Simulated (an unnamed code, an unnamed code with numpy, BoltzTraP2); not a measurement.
# CdGeS2 (invented, alpha-NaFeO2 type): deformation potentials from strained cells

What does a small strain do to the gap and valleys of CdGeS2 (invented, alpha-NaFeO2 type)? The cell was relaxed beforehand at this level; its volume lies 6.9 % over that of the starting entry.

Calculated with the unnamed code; DFT PBE, scalar-relativistic, plane waves, PAW.

Most raw output is cut from this account.

### 1. The starting structure

Symmetry: R-3m, No. 166, trigonal system. Conventional cell: a = 3.898 Å, b = 3.898 Å, c = 18.762 Å, α = 90.00°, β = 90.00°, γ = 120.00°. Nearest to Cd lie 6 S at 2.75 Å. Ge has 6 S at 2.73 Å nearest. Nearest to S lie 3 Ge at 2.73 Å and 3 Cd at 2.75 Å. Farther neighbours and most contacts between anions are not listed.

### 2. Tight relaxation

The runs that follow take small differences, which need a base closer to rest than an ordinary relaxation gives.

Input file input.yaml:

```yaml
crystal:
  lattice:
    - [1.9489213106, 1.1252100749, 6.253880907]
    - [-1.9489213106, 1.1252100749, 6.253880907]
    - [0.0, -2.250420655, 6.2538808161]
  atoms:
    - { symbol: Cd, position: [1.0, 0.0, 0.0] }
    - { symbol: Ge, position: [0.5, 0.5, 0.5] }
    - { symbol: S, position: [0.2492990163, 0.2492990163, 0.2492990163] }
    - { symbol: S, position: [0.7507009837, 0.7507009837, 0.7507009837] }
kpoints:
  mp_grid: { grid: [12, 12, 12] }
hamiltonian:
  xc: pbe
scf:
  occupations: { method: fixed }
output:
  forces: true
  stress: true
  eigenvalues: true
relax:
  adjacent_minimum: "off"
  f_tol: 0.001
  max_steps: 60
  cell: { stress_tol: 0.01 }
```

On the command line:

```bash
$ dft run input.yaml --threads 2 --pin off --max-ram 5120MiB --backend cpu --events-out ev --progress --plain --runs-dir out
```

It took 12 s on 2 threads of AMD EPYC 9R45, shared host; peak memory 0.69 GiB.

Little changed from the start: no atom moved by 0.005 Å and no cell edge by 0.1 %.

This step gave:

```yaml
free_energy: -14354.9832 eV
pressure: 5.29e-6 GPa
energy_per_atom: -3588.7458 eV
volume_per_atom: 20.57 Å³
vbm_k: 0, 0.1667, -0.1667
cbm_k: 0.25, -0.5, -0.25
gap_on_the_ground_state_mesh: 0.5695 eV
direct_gap_on_the_ground_state_mesh: 1.362 eV
```

### 3. Curvature at the band edges

Central differences along 13 directions give the curvature at each extremum. Two step lengths are used, which the caption names.

Input file input.yaml:

```yaml
crystal:
  lattice:
    - [1.9489488479, 1.1252259735, 6.2540148065]
    - [-1.9489488479, 1.1252259735, 6.2540148065]
    - [0.0, -2.2504524523, 6.2540147156]
  atoms:
    - { symbol: Cd, position: [1.0, 0.0, 0.0] }
    - { symbol: Ge, position: [0.5, 0.5, 0.5] }
    - { symbol: S, position: [0.2492881102, 0.2492881102, 0.2492881102] }
    - { symbol: S, position: [0.7507118898, 0.7507118898, 0.7507118898] }
kpoints:
  mp_grid: { grid: [12, 12, 12] }
hamiltonian:
  xc: pbe
scf:
  occupations: { method: gaussian, width: 0.01 }
  n_extra_bands: 10
output:
  eigenvalues: true
  eigenstates:
    kpoints:
      - [0.0, 0.0, -0.5]
      - [0.002481479, -0.002481479, -0.5]
      - [0.001432682, 0.001432682, -0.502865365]
      - [0.007962859, 0.007962859, -0.492037141]
      - [0.00276773, -0.000741611, -0.502026119]
      - [0.000741611, -0.00276773, -0.497973881]
      - [0.007385262, 0.003875921, -0.494369409]
      - [-0.003875921, -0.007385262, -0.505630591]
      [... 257 more points cut here ...]
checkpoint:
  read: start.run
  write: ck
  compress: false
  write_wavefunctions: false
  write_every: 100000
```

Run time: 6.3 s. Hardware: 2 threads; peak memory 0.67 GiB.

This step gave:

```yaml
gap: 0.5269 eV
least_direct_gap_at_the_extrema: 1.541 eV
```

Principal masses from central differences at 0.008 and 0.03 1/Å; none where several bands meet, where no mass tensor could be fitted or where the gap at the point is too small for a parabola. Band extrema:

```tsv
band	point	k1	k2	k3	valleys in the zone	degeneracy	E - E_VBM (eV)	direct gap there (eV)	m1 (m_e)	m2 (m_e)	m3 (m_e)	DOS mass of one valley (m_e)	conductivity mass (m_e)	non-parabolicity (1/eV)
conduction	L	0	0	-0.5	3	1	0.539	2.025	0.161	0.196	0.645	0.273	0.233	-
conduction	(0.26,0.5,0.74)	0.2559	-0.5	-0.2559	6	1	0.5269	1.814	0.16	0.193	0.349	0.221	0.21	-
conduction	(0,0.19,0.19)	-0.0019	0.1888	0.1888	6	1	0.8838	1.541	0.168	0.212	0.291	0.218	0.213	-
valence	Γ-S_0 0.60	0	0.205	-0.205	6	1	0	2.529	0.142	0.62	1.52	0.512	0.323	-
valence	(0.38,0.38,0.51)	0.3842	0.3842	-0.4941	6	1	-0.0145	1.79	0.182	1.13	1.31	0.645	0.419	-
```

The refined gap is 0.527 eV, 43 meV under the value on the ground-state mesh, which misses an extremum.

### 4. Strained cell: uniform, +0.5 %

Uniform scaling of the cell gives the volume potentials and the stiffness against it.

The cell differs from the one that the last finished run ended in (a 6.647 → 6.680 Å, b 6.647 → 6.680 Å, c 6.647 → 6.680 Å).

Input file input.yaml:

```yaml
crystal:
  lattice:
    - [1.9586935921, 1.1308521034, 6.2852848806]
    - [-1.9586935921, 1.1308521034, 6.2852848806]
    - [0.0, -2.2617047146, 6.2852847892]
  atoms:
    - { symbol: Cd, position: [1.0, 0.0, 0.0] }
    - { symbol: Ge, position: [0.5, 0.5, 0.5] }
    - { symbol: S, position: [0.2492881102, 0.2492881102, 0.2492881102] }
    - { symbol: S, position: [0.7507118898, 0.7507118898, 0.7507118898] }
kpoints:
  mp_grid: { grid: [9, 9, 9] }
hamiltonian:
  xc: pbe
scf:
  occupations: { method: gaussian, width: 0.01 }
  n_extra_bands: 7
output:
  forces: true
  stress: true
  eigenvalues: true
  eigenstates:
    kpoints:
      - [0.0, 0.0, 0.5]
      - [0.0, 0.5, 0.0]
      - [0.5, 0.0, 0.0]
      - [-0.255949658, 0.5, 0.255949658]
      - [-0.255949658, 0.255949658, 0.5]
      - [0.5, -0.255949658, 0.255949658]
      - [0.00191196, -0.188831093, -0.188831093]
      - [-0.188831093, 0.00191196, -0.188831093]
      - [-0.188831093, -0.188831093, 0.00191196]
      - [0.0, -0.205034927, 0.205034927]
      - [-0.205034927, 0.0, 0.205034927]
      - [-0.205034927, 0.205034927, 0.0]
  write_potential: true
  volumetric_format: npy
relax:
  adjacent_minimum: "off"
  f_tol: 0.002
  max_steps: 30
```

It took 5.2 s on 2 threads; peak memory 0.55 GiB; 10 s of CPU time.

Hardly anything moved in the relaxation; the energy changed by under 0.2 meV an atom.

From the run's Fermi level; bands 1 to 23 are filled. Levels at the listed points:

```tsv
k1	k2	k3	band 21 (eV)	band 22 (eV)	band 23 (eV)	band 24 (eV)	band 25 (eV)	band 26 (eV)
0	0	0.5	-3.012	-2.724	-1.767	0.249	3.673	3.693
0	0.5	0	-3.012	-2.724	-1.767	0.249	3.673	3.693
0.5	0	0	-3.012	-2.724	-1.767	0.249	3.673	3.693
-0.2559	0.5	0.2559	-2.778	-2.681	-1.583	0.2406	3.518	3.666
-0.2559	0.2559	0.5	-2.778	-2.681	-1.583	0.2406	3.518	3.666
0.5	-0.2559	0.2559	-2.778	-2.681	-1.583	0.2406	3.518	3.666
0.0019	-0.1888	-0.1888	-2.011	-1.887	-0.9633	0.573	2.766	3
-0.1888	0.0019	-0.1888	-2.011	-1.887	-0.9633	0.573	2.766	3
-0.1888	-0.1888	0.0019	-2.011	-1.887	-0.9633	0.573	2.766	3
0	-0.205	0.205	-3.414	-1.499	-0.3203	2.2	2.608	2.937
-0.205	0	0.205	-3.414	-1.499	-0.3203	2.2	2.608	2.937
-0.205	0.205	0	-3.414	-1.499	-0.3203	2.2	2.608	2.937
```

The pressure is -0.99 GPa.

### 5. Strained cell: uniform, -0.5 %

The same strain reversed: the difference of the two runs gives the linear term.

The cell differs from the one that the last finished run ended in (a 6.680 → 6.613 Å, b 6.680 → 6.613 Å, c 6.680 → 6.613 Å).

Changes to input.yaml since step 4:

```diff
@@ -2,5 +2,5 @@
   lattice:
-    - [1.9586935921, 1.1308521034, 6.2852848806]
-    - [-1.9586935921, 1.1308521034, 6.2852848806]
-    - [0.0, -2.2617047146, 6.2852847892]
+    - [1.9392041036, 1.1195998437, 6.2227447325]
+    - [-1.9392041036, 1.1195998437, 6.2227447325]
+    - [0.0, -2.23920019, 6.2227446421]
   atoms:
```

The job ended after 5 s (2 threads; peak memory 0.54 GiB).

No atom moved by 0.005 Å in the relaxation.

From the run's Fermi level; bands 1 to 23 are filled. Levels at the listed points:

```tsv
k1	k2	k3	band 21 (eV)	band 22 (eV)	band 23 (eV)	band 24 (eV)	band 25 (eV)	band 26 (eV)
0	0	0.5	-3.152	-2.857	-1.815	0.2172	3.749	3.778
0	0.5	0	-3.152	-2.857	-1.815	0.2172	3.749	3.778
0.5	0	0	-3.152	-2.857	-1.815	0.2172	3.749	3.778
-0.2559	0.5	0.2559	-2.904	-2.813	-1.6	0.201	3.585	3.741
-0.2559	0.2559	0.5	-2.904	-2.813	-1.6	0.201	3.585	3.741
0.5	-0.2559	0.2559	-2.904	-2.813	-1.6	0.201	3.585	3.741
0.0019	-0.1888	-0.1888	-2.113	-1.981	-0.9607	0.5839	2.802	3.035
-0.1888	0.0019	-0.1888	-2.113	-1.981	-0.9607	0.5839	2.802	3.035
-0.1888	-0.1888	0.0019	-2.113	-1.981	-0.9607	0.5839	2.802	3.035
0	-0.205	0.205	-3.568	-1.568	-0.2895	2.247	2.629	2.982
-0.205	0	0.205	-3.568	-1.568	-0.2895	2.247	2.629	2.982
-0.205	0.205	0	-3.568	-1.568	-0.2895	2.247	2.629	2.982
```

The pressure is 1.06 GPa.

### 6. Strained cell: along x, +0.5 %

A stretch along x gives the potentials and stresses for that axis.

Changes to input.yaml since step 5:

```diff
@@ -2,5 +2,5 @@
   lattice:
-    - [1.9392041036, 1.1195998437, 6.2227447325]
-    - [-1.9392041036, 1.1195998437, 6.2227447325]
-    - [0.0, -2.23920019, 6.2227446421]
+    - [1.9586935921, 1.1252259735, 6.2540148065]
+    - [-1.9586935921, 1.1252259735, 6.2540148065]
+    - [0.0, -2.2504524523, 6.2540147156]
   atoms:
```

It took 11 s on 2 threads; peak memory 0.72 GiB.

Hardly anything moved in the relaxation; the energy changed by under 0.2 meV an atom.

From the run's Fermi level; bands 1 to 23 are filled. Levels at the listed points:

```tsv
k1	k2	k3	band 21 (eV)	band 22 (eV)	band 23 (eV)	band 24 (eV)	band 25 (eV)	band 26 (eV)
0	0	0.5	-3.085	-2.791	-1.798	0.219	3.691	3.713
0	0.5	0	-3.051	-2.762	-1.77	0.2512	3.71	3.744
0.5	0	0	-3.051	-2.762	-1.77	0.2512	3.71	3.744
-0.2559	0.5	0.2559	-2.812	-2.711	-1.591	0.231	3.52	3.698
-0.2559	0.2559	0.5	-2.807	-2.72	-1.577	0.2413	3.559	3.708
0.5	-0.2559	0.2559	-2.812	-2.711	-1.591	0.231	3.52	3.698
0.0019	-0.1888	-0.1888	-2.044	-1.899	-0.9634	0.5787	2.76	3.015
-0.1888	0.0019	-0.1888	-2.044	-1.899	-0.9634	0.5787	2.76	3.015
-0.1888	-0.1888	0.0019	-2.057	-1.914	-0.973	0.565	2.78	2.999
0	-0.205	0.205	-3.457	-1.517	-0.3184	2.215	2.599	2.954
-0.205	0	0.205	-3.457	-1.517	-0.3184	2.215	2.599	2.954
-0.205	0.205	0	-3.478	-1.512	-0.2919	2.24	2.629	2.957
```

### 7. Strained cell: along x, -0.5 %

The opposite sign, so that central differences cancel the even orders.

Changes to input.yaml since step 6:

```diff
@@ -2,4 +2,4 @@
   lattice:
-    - [1.9586935921, 1.1252259735, 6.2540148065]
-    - [-1.9586935921, 1.1252259735, 6.2540148065]
+    - [1.9392041036, 1.1252259735, 6.2540148065]
+    - [-1.9392041036, 1.1252259735, 6.2540148065]
     - [0.0, -2.2504524523, 6.2540147156]
```

It took 11 s on 2 threads; peak memory 0.71 GiB; 22 s of CPU time.

No atom moved by 0.005 Å in the relaxation.

From the run's Fermi level; bands 1 to 23 are filled. Levels at the listed points:

```tsv
k1	k2	k3	band 21 (eV)	band 22 (eV)	band 23 (eV)	band 24 (eV)	band 25 (eV)	band 26 (eV)
0	0	0.5	-3.074	-2.785	-1.78	0.2512	3.734	3.76
0	0.5	0	-3.109	-2.816	-1.809	0.2185	3.713	3.73
0.5	0	0	-3.109	-2.816	-1.809	0.2185	3.713	3.73
-0.2559	0.5	0.2559	-2.869	-2.778	-1.59	0.2142	3.582	3.715
-0.2559	0.2559	0.5	-2.871	-2.77	-1.604	0.2042	3.546	3.701
0.5	-0.2559	0.2559	-2.869	-2.778	-1.59	0.2142	3.582	3.715
0.0019	-0.1888	-0.1888	-2.079	-1.962	-0.9582	0.5806	2.806	3.027
-0.1888	0.0019	-0.1888	-2.079	-1.962	-0.9582	0.5806	2.806	3.027
-0.1888	-0.1888	0.0019	-2.062	-1.95	-0.9485	0.5947	2.791	3.039
0	-0.205	0.205	-3.521	-1.546	-0.2893	2.235	2.642	2.963
-0.205	0	0.205	-3.521	-1.546	-0.2893	2.235	2.642	2.963
-0.205	0.205	0	-3.499	-1.552	-0.3161	2.21	2.612	2.962
```

### 8. Strained cell: along z, +0.5 %

A stretch along z gives the potentials and stresses for that axis.

The cell differs from the one that the last finished run ended in (a 6.644 → 6.676 Å, b 6.644 → 6.676 Å, c 6.647 → 6.676 Å).

Changes to input.yaml since step 7:

```diff
@@ -2,5 +2,5 @@
   lattice:
-    - [1.9392041036, 1.1252259735, 6.2540148065]
-    - [-1.9392041036, 1.1252259735, 6.2540148065]
-    - [0.0, -2.2504524523, 6.2540147156]
+    - [1.9489488479, 1.1252259735, 6.2852848806]
+    - [-1.9489488479, 1.1252259735, 6.2852848806]
+    - [0.0, -2.2504524523, 6.2852847892]
   atoms:
```

It took 5.1 s on 2 threads; peak memory 0.53 GiB; 9.8 s of CPU time.

From the run's Fermi level; bands 1 to 23 are filled. Levels at the listed points:

```tsv
k1	k2	k3	band 21 (eV)	band 22 (eV)	band 23 (eV)	band 24 (eV)	band 25 (eV)	band 26 (eV)
0	0	0.5	-3.046	-2.757	-1.786	0.2392	3.691	3.7
0	0.5	0	-3.046	-2.757	-1.786	0.2392	3.691	3.7
0.5	0	0	-3.046	-2.757	-1.786	0.2392	3.691	3.7
-0.2559	0.5	0.2559	-2.836	-2.741	-1.59	0.2185	3.556	3.676
-0.2559	0.2559	0.5	-2.836	-2.741	-1.59	0.2185	3.556	3.676
0.5	-0.2559	0.2559	-2.836	-2.741	-1.59	0.2185	3.556	3.676
0.0019	-0.1888	-0.1888	-2.034	-1.938	-0.9513	0.5847	2.801	3.022
-0.1888	0.0019	-0.1888	-2.034	-1.938	-0.9513	0.5847	2.801	3.022
-0.1888	-0.1888	0.0019	-2.034	-1.938	-0.9513	0.5847	2.801	3.022
0	-0.205	0.205	-3.462	-1.53	-0.3086	2.205	2.631	2.946
-0.205	0	0.205	-3.462	-1.53	-0.3086	2.205	2.631	2.946
-0.205	0.205	0	-3.462	-1.53	-0.3086	2.205	2.631	2.946
```

### 9. Strained cell: along z, -0.5 %

The cell differs from the one that the last finished run ended in (a 6.676 → 6.617 Å, b 6.676 → 6.617 Å, c 6.676 → 6.617 Å, α 33.9 → 34.3°, β 33.9 → 34.3°, γ 33.9 → 34.3°).

Changes to input.yaml since step 8:

```diff
@@ -2,5 +2,5 @@
   lattice:
-    - [1.9489488479, 1.1252259735, 6.2852848806]
-    - [-1.9489488479, 1.1252259735, 6.2852848806]
-    - [0.0, -2.2504524523, 6.2852847892]
+    - [1.9489488479, 1.1252259735, 6.2227447325]
+    - [-1.9489488479, 1.1252259735, 6.2227447325]
+    - [0.0, -2.2504524523, 6.2227446421]
   atoms:
```

It took 5.1 s on 2 threads; peak memory 0.55 GiB; 9.8 s of CPU time.

From the run's Fermi level; bands 1 to 23 are filled. Levels at the listed points:

```tsv
k1	k2	k3	band 21 (eV)	band 22 (eV)	band 23 (eV)	band 24 (eV)	band 25 (eV)	band 26 (eV)
0	0	0.5	-3.117	-2.823	-1.796	0.2278	3.732	3.771
0	0.5	0	-3.117	-2.823	-1.796	0.2278	3.732	3.771
0.5	0	0	-3.117	-2.823	-1.796	0.2278	3.732	3.771
-0.2559	0.5	0.2559	-2.845	-2.751	-1.594	0.2245	3.547	3.731
-0.2559	0.2559	0.5	-2.845	-2.751	-1.594	0.2245	3.547	3.731
0.5	-0.2559	0.2559	-2.845	-2.751	-1.594	0.2245	3.547	3.731
0.0019	-0.1888	-0.1888	-2.088	-1.928	-0.9738	0.5718	2.767	3.013
-0.1888	0.0019	-0.1888	-2.088	-1.928	-0.9738	0.5718	2.767	3.013
-0.1888	-0.1888	0.0019	-2.088	-1.928	-0.9738	0.5718	2.767	3.013
0	-0.205	0.205	-3.519	-1.536	-0.3021	2.243	2.606	2.972
-0.205	0	0.205	-3.519	-1.536	-0.3021	2.243	2.606	2.972
-0.205	0.205	0	-3.519	-1.536	-0.3021	2.243	2.606	2.972
```

### 10. Deformation potentials

Levels of different cells share no zero. Differences between bands need none; single edges are taken against a deep semicore band.

This step: DFT PBE, scalar-relativistic, plane waves, PAW (unnamed code with numpy post-processing).

This step gave:

```
modulus for uniform scaling (Voigt)     : 68.2 GPa
conduction volume potential             : -1.021 eV, from the deepest semicore band
valence volume potential                : -3.368 eV, from the deepest semicore band
longitudinal constants                  : 117.5, 117.5, 99.2 GPa, along x, y and z of the run's Cartesian frame, ions relaxed
effective acoustic potentials           : 2.09, 3.71 eV, electrons and holes, as the scattering model takes them: the volume part, with a shear part where a uniaxial potential or b and d were obtained; below cubic symmetry the r.m.s. over the strain directions that were run, each counted once
bulk modulus                            : 67.8 GPa
volume deformation potential of the gap : 2.348 eV, dE_gap/dlnV
pressure coefficient of the gap         : -31.3 meV/GPa
```

Central differences at +-0.005; hydro per unit volume strain; mean over a degenerate set; potential at the nuclei: smooth potential under a Gaussian of 0.2 Å, mean over atoms; neither reference gives absolute potentials. Deformation, by row:

```tsv
strain	band	point	kx (Å⁻¹)	ky (Å⁻¹)	kz (Å⁻¹)	dE/d(strain), from the electrostatic potential at the nuclei (eV)	the same from the deepest semicore band (eV)	lowest branch less the mean (eV)	highest branch less the mean (eV)
hydro	conduction	L	0	0.931	-0.167	-	-1.28	-	-
hydro	conduction	(0.26,0.5,0.74)	0.393	0.681	-0.502	-	-1.021	-	-
hydro	conduction	(0,0.19,0.19)	0.307	0.178	-0.126	-	-2.702	-	-
hydro	valence	Γ-S_0 0.60	0.331	-0.572	0	-	-3.368	-	-
xx	conduction	L	0	0.931	-0.167	-	-5.717	-	-
xx	conduction	L	0.806	-0.465	-0.167	-	0.774	-	-
xx	conduction	(0.26,0.5,0.74)	0.393	0.681	-0.502	-	-0.816	-	-
xx	conduction	(0.26,0.5,0.74)	0.787	0	-0.502	-	1.204	-	-
xx	conduction	(0,0.19,0.19)	0.307	0.178	-0.126	-	-2.682	-	-
xx	conduction	(0,0.19,0.19)	0	-0.355	-0.126	-	-5.463	-	-
xx	valence	Γ-S_0 0.60	0.331	-0.572	0	-	-5.402	-	-
xx	valence	Γ-S_0 0.60	-0.661	0	0	-	-0.07	-	-
zz	conduction	L	0	0.931	-0.167	-	-1.055	-	-
zz	conduction	(0.26,0.5,0.74)	0.393	0.681	-0.502	-	-2.788	-	-
zz	conduction	(0,0.19,0.19)	0.307	0.178	-0.126	-	-0.895	-	-
zz	valence	Γ-S_0 0.60	0.331	-0.572	0	-	-2.839	-	-
```

One per cent more volume, by uniform scaling, moves the gap of 0.53 eV by +23 meV.

### 11. Results

- modulus for uniform scaling (Voigt): 68.2 GPa
- conduction volume potential: -1.021 eV, from the deepest semicore band
- valence volume potential: -3.368 eV, from the deepest semicore band
- longitudinal constants: 117.5, 117.5, 99.2 GPa, along x, y and z of the run's Cartesian frame, ions relaxed
- effective acoustic potentials: 2.09, 3.71 eV, electrons and holes, as the scattering model takes them: the volume part, with a shear part where a uniaxial potential or b and d were obtained; below cubic symmetry the r.m.s. over the strain directions that were run, each counted once
- bulk modulus: 67.8 GPa
- volume deformation potential of the gap: 2.348 eV, dE_gap/dlnV
- pressure coefficient of the gap: -31.3 meV/GPa

What this shows: The gap changes by 2.35 eV per unit of uniform volume strain, and by -31 meV per GPa of hydrostatic pressure. Uniform shrinking of the cell narrows the gap. Pressure strains the axes unevenly, so the pressure coefficient follows from the strain along each axis and is not the volume potential over the bulk modulus. Differences between bands need no reference. Shifts of a single edge depend on the reference, and the one used here is not absolute. Spin–orbit coupling is left out, which can shift and split bands of the heavier elements. The structure was built on a prototype and is not known to exist; its stability against other structures was not tested. A zone-centre mode is imaginary: this structure is unstable and would distort. Below cubic symmetry pressure strains the axes unequally, so the pressure coefficient is built from the potentials along the axes and differs from −a/B.

[Launcher and loader lines and one remark on files are left out of these logs.]

[Logs are printed without paths, hosts, clocks, repeated set-up lines and the standing remarks that a program may print on its own settings, such as how far it seeks lower states.]

[Hosts, paths, dates, database ids (printed as entryN), source tags and the programs' standing remarks are cut or masked in the printed files.]
